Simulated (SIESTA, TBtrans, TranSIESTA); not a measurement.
# Green-function transport: 7 atomic layers of Si(001) between NiSi2(001) leads (relaxed at zero bias, lead layers held), part 2 of 2

A study of how the conductance of 7 atomic layers of Si(001) between NiSi2(001) leads (relaxed at zero bias, lead layers held) changes with the level of theory. The current runs along the third cell vector; the first and last atoms are layers of the leads.

SIESTA 5.4.2, TranSIESTA 5.4.2 and TBtrans 5.4.2; PBE, numerical atomic orbitals (DZP), PseudoDojo norm-conserving files converted to PSML; other levels are named step by step (the session's first sound run).

So far, transmission at the Fermi level: step 5 (transmission at zero bias) 0.127; step 7 (case periodic cell) 0.135. Also open channels of the lead: step 5 0.984.

## (8) The junction at zero bias, case basis SZP, periodic cell

This step: PBE, numerical atomic orbitals (SZP), PseudoDojo norm-conserving files converted to PSML; periodic run of the junction (SIESTA 5.4.2).

Changed here: basis SZP, periodic cell. A smaller basis is cheaper as a rule and a larger one more complete; the conductance shows what that is worth. The electrode was run again at this level first.

DEV.fdf reads:

```
SystemLabel DEV
NumberOfAtoms 45
NumberOfSpecies 2
%block ChemicalSpeciesLabel
  1 28 Ni
  2 14 Si
%endblock ChemicalSpeciesLabel
LatticeConstant 1.0 Ang
%block LatticeVectors
  3.846661 0.000000 0.000000
  0.000000 3.846661 0.000000
  0.000000 0.000000 43.805500
%endblock LatticeVectors
AtomicCoordinatesFormat Ang
%block AtomicCoordinatesAndAtomicSpecies
  0.000000 0.000000 0.680000 1
  1.923330 0.000000 2.040000 2
  0.000000 1.923330 2.040000 2
  1.923330 1.923330 3.400000 1
  1.923330 0.000000 4.760000 2
  0.000000 1.923330 4.760000 2
  0.000000 0.000000 6.120000 1
  1.923330 0.000000 7.480000 2
  0.000000 1.923330 7.480000 2
  1.923330 1.923330 8.840000 1
  1.923330 0.000000 10.200000 2
  0.000000 1.923330 10.200000 2
  -0.000001 -0.000000 11.542083 1
  1.923330 -0.000000 12.871942 2
  -0.000000 1.923330 12.881166 2
  1.923330 1.923330 14.240451 1
  1.923330 -0.000000 15.475333 2
  -0.000000 1.923330 15.678138 2
  -0.000000 -0.000000 17.153340 2
  1.923330 -0.000000 18.550991 2
  1.923330 1.923330 19.887146 2
  -0.000000 1.923330 21.222787 2
  -0.000000 -0.000000 22.558443 2
  1.923330 -0.000000 23.894577 2
  1.923331 1.923330 25.292234 2
  1.923330 -0.000000 26.969865 2
  0.000001 1.923332 26.767774 2
  -0.000000 0.000000 28.205742 1
  1.923330 -0.000000 29.575244 2
  -0.000000 1.923330 29.568016 2
  1.923330 1.923330 30.907328 1
  1.923330 -0.000000 32.253149 2
  -0.000000 1.923330 32.263112 2
  0.000000 0.000000 33.605500 1
  1.923330 0.000000 34.965500 2
  0.000000 1.923330 34.965500 2
  1.923330 1.923330 36.325500 1
  1.923330 0.000000 37.685500 2
  0.000000 1.923330 37.685500 2
  0.000000 0.000000 39.045500 1
  1.923330 0.000000 40.405500 2
  0.000000 1.923330 40.405500 2
  1.923330 1.923330 41.765500 1
  1.923330 0.000000 43.125500 2
  0.000000 1.923330 43.125500 2
%endblock AtomicCoordinatesAndAtomicSpecies
XC.Functional GGA
XC.Authors PBE
PAO.BasisSize SZP
PAO.EnergyShift 0.01 Ry
PAO.SplitNorm 0.15
Mesh.Cutoff 300 Ry
ElectronicTemperature 300 K
Spin non-polarized
MaxSCFIterations 200
SCF.MustConverge true
SCF.DM.Tolerance 0.0001
SCF.H.Tolerance 0.001 eV
SCF.Mixer.Method Pulay
SCF.Mixer.Weight 0.05
SCF.Mixer.History 10
WriteMullikenPop 1
%block kgrid.MonkhorstPack
  8 0 0 0.0
  0 8 0 0.0
  0 0 2 0.0
%endblock kgrid.MonkhorstPack
%block TS.Elecs
  Left
  Right
%endblock TS.Elecs
%block TS.Elec.Left
  HS ELEC.TSHS
  DM-init bulk
  chemical-potential Left
  semi-inf-direction -A3
  electrode-position 1
  bulk true
  Eta 0.0001 eV
  Out-of-core true
  tbt.Out-of-core false
%endblock TS.Elec.Left
%block TS.Elec.Right
  HS ELEC.TSHS
  DM-init bulk
  chemical-potential Right
  semi-inf-direction +A3
  electrode-position end -1
  bulk true
  Eta 0.0001 eV
  Out-of-core true
  tbt.Out-of-core false
%endblock TS.Elec.Right
%block TS.ChemPots
  Left
  Right
%endblock TS.ChemPots
%block TS.ChemPot.Left
  mu V/2
  contour.eq
    begin
      C-Left
      T-Left
    end
%endblock TS.ChemPot.Left
%block TS.Contour.C-Left
  part circle
  from -130.0 eV + V/2 to -10 kT + V/2
  points 40
  method g-legendre
%endblock TS.Contour.C-Left
%block TS.Contour.T-Left
  part tail
  from prev to inf
  points 10
  method g-fermi
%endblock TS.Contour.T-Left
%block TS.ChemPot.Right
  mu -V/2
  contour.eq
    begin
      C-Right
      T-Right
    end
%endblock TS.ChemPot.Right
%block TS.Contour.C-Right
  part circle
  from -130.0 eV - V/2 to -10 kT - V/2
  points 40
  method g-legendre
%endblock TS.Contour.C-Right
%block TS.Contour.T-Right
  part tail
  from prev to inf
  points 10
  method g-fermi
%endblock TS.Contour.T-Right
TS.Elecs.Neglect.Principal true
TS.Contours.Eq.Pole 2.5 eV
%block TS.Contours.nEq
  neq
%endblock TS.Contours.nEq
%block TS.Contour.nEq.neq
  part line
  from -|V|/2 - 5 kT to |V|/2 + 5 kT
  delta 0.02 eV
  method mid-rule
%endblock TS.Contour.nEq.neq
Diag.ParallelOverK true
SaveElectrostaticPotential true
DM.UseSaveDM true
SolutionMethod diagon
TS.HS.Save true
```

Launch:

```sh
$ OMP_NUM_THREADS=1 mpirun -n 8 siesta DEV.fdf > szp.scf0.out
```

Run time: 2.2 min. Hardware: 8 MPI ranks of Arm Neoverse V2, shared host; peak memory 2.5 GiB.

Counted from each run's Fermi level, the end layer's on-site energies lie 0.028 eV from those of the bulk electrode, a small step on average. The largest force on an atom between the electrode layers is 0.56 eV/Å.

## (9) T(E) at 0 V, case basis SZP, periodic cell

This step: PBE, numerical atomic orbitals (SZP), PseudoDojo norm-conserving files converted to PSML; Hamiltonian of the periodic cell between leads' self-energies (TBtrans 5.4.2).

TBT.fdf reads:

```
TS.Voltage 0 eV
TBT.HS DEV.TSHS
%block TBT.k
  14 0 0 0.0
  0 14 0 0.0
  0 0 1 0.0
%endblock TBT.k
%block TBT.Contour.line
  from -0.62 eV to 0.62 eV
  delta 0.04 eV
  method mid-rule
%endblock TBT.Contour.line
TBT.T.Bulk true
TBT.DOS.Gf true
TBT.T.Eig 0
TBT.Elecs.Eta 0.0001 eV
%include DEV.fdf
```

Launch:

```sh
$ OMP_NUM_THREADS=1 mpirun -n 8 tbtrans TBT.fdf > szp.tbt0.out
```

The job ended after 57 s (8 MPI ranks; peak memory 0.46 GiB).

One spin. The transmission by energy, zero at the Fermi level:

energy (eV), transmission and a bar from the least value:
```
   -0.600      0.093 #####
   -0.560      0.089 ####
   -0.520      0.086 ####
   -0.480      0.076 ##
   -0.440      0.072 #
   -0.400      0.066 
   -0.360      0.079 ##
   -0.320      0.095 #####
   -0.280      0.099 ######
   -0.240      0.093 #####
   -0.200      0.087 ####
   -0.160      0.090 ####
   -0.120      0.085 ###
   -0.080      0.088 ####
   -0.040      0.129 ############
    0.000      0.140 ##############
    0.040      0.133 ############
    0.080      0.135 #############
    0.120      0.135 #############
    0.160      0.100 ######
    0.200      0.124 ###########
    0.240      0.117 #########
    0.280      0.128 ###########
    0.320      0.146 ###############
    0.360      0.143 ##############
    0.400      0.166 ##################
    0.440      0.182 #####################
    0.480      0.196 ########################
    0.520      0.212 ###########################
    0.560      0.215 ############################
    0.600      0.229 ##############################
```

The conductance is 0.130 G0, 6.6 % under that of the case PBE, DZP. Per area that is a resistance of 0.0147 Ω µm², or 12.8 fΩ m² once the contact resistance of the lead's 1.003 channels (thermal mean) is taken off.

## (10) The junction at zero bias, case functional LDA, periodic cell

This step: LDA, numerical atomic orbitals (DZP), PseudoDojo norm-conserving files converted to PSML; periodic run of the junction (SIESTA 5.4.2).

Changed here: functional LDA, periodic cell. The functional moves the levels of the channel against the Fermi level. The electrode was run again at this level first.

Edit DEV.fdf of step 8 so:

```diff
@@ -61,5 +61,5 @@
 %endblock AtomicCoordinatesAndAtomicSpecies
-XC.Functional GGA
-XC.Authors PBE
-PAO.BasisSize SZP
+XC.Functional LDA
+XC.Authors PW92
+PAO.BasisSize DZP
 PAO.EnergyShift 0.01 Ry
```

Launch:

```sh
$ OMP_NUM_THREADS=1 mpirun -n 8 siesta DEV.fdf > lda.scf0.out
```

Elapsed: 5.5 min, on 8 MPI ranks; peak memory 3 GiB.

Counted from each run's Fermi level, the end layer's on-site energies lie 0.0055 eV from those of the bulk electrode, a small step on average. The largest force on an atom between the electrode layers is 0.40 eV/Å.

## (11) Transmission at zero bias, case functional LDA, periodic cell

This step: LDA, numerical atomic orbitals (DZP), PseudoDojo norm-conserving files converted to PSML; Hamiltonian of the periodic cell between leads' self-energies (TBtrans 5.4.2).

TBT.fdf is that of step 9.

Launch:

```sh
$ OMP_NUM_THREADS=1 mpirun -n 8 tbtrans TBT.fdf > lda.tbt0.out
```

Run time: 2.8 min. Hardware: 8 MPI ranks; peak memory 0.56 GiB.

One spin. Transmission against energy, zero at the Fermi level:

```tsv
energy (eV)	transmission
-0.600	0.123
-0.560	0.117
-0.480	0.100
-0.440	0.0909
-0.360	0.107
-0.320	0.124
-0.240	0.111
-0.200	0.138
-0.160	0.155
-0.080	0.155
-0.040	0.124
0.000	0.139
0.040	0.141
0.080	0.125
0.160	0.149
0.200	0.123
0.240	0.131
0.320	0.153
0.360	0.176
0.440	0.204
0.480	0.229
0.560	0.247
0.600	0.261
```

The conductance is 0.136 G0, 2.5 % under that of the case PBE, DZP. Per area that is a resistance of 0.0140 Ω µm², or 12.1 fΩ m² once the contact resistance of the lead's 1.008 channels (thermal mean) is taken off.

## (12) Self-consistent junction, 0 V

This step: PBE, numerical atomic orbitals (DZP), PseudoDojo norm-conserving files converted to PSML; periodic run of the junction (SIESTA 5.4.2).

 The transverse mesh named in this case acts in the transmission step alone.

Edit DEV.fdf of step 10 so:

```diff
@@ -61,4 +61,4 @@
 %endblock AtomicCoordinatesAndAtomicSpecies
-XC.Functional LDA
-XC.Authors PW92
+XC.Functional GGA
+XC.Authors PBE
 PAO.BasisSize DZP
```

Launch:

```sh
$ OMP_NUM_THREADS=1 mpirun -n 8 siesta DEV.fdf > dense.scf0.out
```

Wall time 5.8 min (8 MPI ranks); peak memory 3 GiB.

Counted from each run's Fermi level, the end layer's on-site energies lie 0.012 eV from those of the bulk electrode, a small step on average.

## (13) T(E) at 0 V

This step: PBE, numerical atomic orbitals (DZP), PseudoDojo norm-conserving files converted to PSML; Hamiltonian of the periodic cell between leads' self-energies (TBtrans 5.4.2).

Edit TBT.fdf of step 11 so:

```diff
@@ -3,4 +3,4 @@
 %block TBT.k
-  14 0 0 0.0
-  0 14 0 0.0
+  28 0 0 0.0
+  0 28 0 0.0
   0 0 1 0.0
```

Launch:

```sh
$ OMP_NUM_THREADS=1 mpirun -n 8 tbtrans TBT.fdf > dense.tbt0.out
```

The job ended after 11 min (8 MPI ranks; peak memory 0.57 GiB).

One spin. Table of transmission by energy, zero at the Fermi level:

```tsv
energy (eV)	transmission
-0.600	0.117
-0.560	0.124
-0.480	0.101
-0.440	0.0928
-0.360	0.0938
-0.320	0.0938
-0.240	0.117
-0.200	0.114
-0.160	0.118
-0.080	0.129
-0.040	0.141
0.000	0.134
0.040	0.134
0.080	0.131
0.160	0.141
0.200	0.144
0.240	0.149
0.320	0.158
0.360	0.170
0.440	0.197
0.480	0.199
0.560	0.211
0.600	0.228
```

The conductance is 0.135 G0, 3.4 % under that of the case PBE, DZP. Per area that is a resistance of 0.0142 Ω µm², or 12.3 fΩ m² once the contact resistance of the lead's 1.037 channels (thermal mean) is taken off.

## (14) Levels compared

This step: transmission of one junction over levels of basis, functional and code, with cost (SIESTA post-processed).

The levels are set side by side. They share one geometry, unless a row names other leads, so they differ by the settings that each row names.

Times from shared hosts. Ladder, by row:

```tsv
level	program	T at E_F, sum over listed spins	conductance (G0)	r.m.s. of T(E) from the first row	core-minutes, all zero-bias steps
PBE, DZP	TBtrans	0.1271	0.1394	0	154.1
periodic cell	TBtrans	0.1354	0.1392	0.006411	69.01
basis SZP, periodic cell	TBtrans	0.1397	0.1301	0.02614	27.37
functional LDA, periodic cell	TBtrans	0.1392	0.136	0.01467	70.11
periodic cell, transverse k mesh 28×28	TBtrans	0.1337	0.1347	0.01601	137
```

1e-10 stands for smaller values and for energies where a level's lead has no channel. Transmission against energy, zero at the Fermi level:

```tsv
energy (eV)	PBE, DZP	periodic cell	basis SZP, periodic cell	functional LDA, periodic cell	periodic cell, transverse k mesh …
-0.600	0.113	0.111	0.0927	0.123	0.117
-0.560	0.110	0.109	0.0889	0.117	0.124
-0.520	0.103	0.101	0.0857	0.107	0.108
-0.440	0.0876	0.0851	0.0717	0.0909	0.0928
-0.400	0.0812	0.0796	0.0658	0.0765	0.0884
-0.360	0.104	0.101	0.0785	0.107	0.0938
-0.320	0.0792	0.0956	0.0948	0.124	0.0938
-0.280	0.108	0.115	0.0988	0.117	0.103
-0.200	0.107	0.115	0.0867	0.138	0.114
-0.160	0.129	0.127	0.0900	0.155	0.118
-0.120	0.155	0.147	0.0847	0.149	0.130
-0.080	0.158	0.160	0.0880	0.155	0.129
-0.040	0.150	0.141	0.129	0.124	0.141
0.000	0.127	0.135	0.140	0.139	0.134
0.040	0.142	0.141	0.133	0.141	0.134
0.080	0.147	0.133	0.135	0.125	0.131
0.120	0.112	0.102	0.135	0.121	0.126
0.160	0.139	0.150	0.1000	0.149	0.141
0.200	0.128	0.125	0.124	0.123	0.144
0.280	0.140	0.145	0.128	0.148	0.154
0.320	0.140	0.142	0.146	0.153	0.158
0.360	0.161	0.165	0.143	0.176	0.170
0.400	0.185	0.185	0.166	0.189	0.176
0.440	0.199	0.198	0.182	0.204	0.197
0.520	0.242	0.241	0.212	0.249	0.206
0.560	0.236	0.237	0.215	0.247	0.211
0.600	0.251	0.249	0.229	0.261	0.228
```

## (15) Results

```yaml
conductance_pbe_dzp: 0.139 G₀
conductance_periodic_cell: 0.139 G₀
conductance_basis_szp_periodic_cell: 0.130 G₀
conductance_functional_lda_periodic_cell: 0.136 G₀
conductance_periodic_cell_transverse_k_mesh_28x28: 0.135 G₀
largest_force_component_left_on_a_free_atom_in_the_relaxation_shown_at_its_settings: 0.0675 eV/Å
```

What this shows: The conductance is 0.139 G0 by PBE, DZP and spans 0.130 (basis SZP, periodic cell) to 0.139 G0 (PBE, DZP) over the 5 levels of the ladder counted here; side tests aren't counted. So the choice hardly matters here. In the case PBE, DZP the junction passes 14 % of what the lead's channels allow. Among rungs that give a conductance the cost spans 27 to 154 core-minutes on shared hosts, where costs within about 30 % count as alike and the number of cycles enters too; among the ladder's rungs the cheapest within 10 % of the conductance by PBE, DZP is basis SZP, periodic cell, a match at the Fermi level that need not hold over the whole curve. In the case basis SZP, periodic cell T(E) doesn't run one way near the Fermi level; it lies from 0.088 to 0.14 within 0.08 eV. T(E) is not on one transverse mesh throughout (14×14 and 28×28), so differences between cases hold the meshes' errors too. TranSIESTA warns that the electrodes have fewer than the 20 k-points along the current that it recommends. The first level has open boundaries; rungs on a periodic cell are best compared with each other, since against an open run the change of boundary enters too. The barrier is strained to the lead's lattice, with one termination and registry; semilocal functionals give it too small a gap. Of the session's 17 records, 4 are not shown: repeated electrode runs and relaxations, cycles of the same form as earlier ones, some side tests of settings, or summaries that rest on unsound runs.

[Logs are printed without paths, hosts, clocks, repeated set-up lines and the standing remarks that a program may print on its own settings, such as how far it seeks lower states.]

[Hosts, paths, dates, database ids (printed as entryN), source tags and the programs' standing remarks are cut or masked in the printed files.]
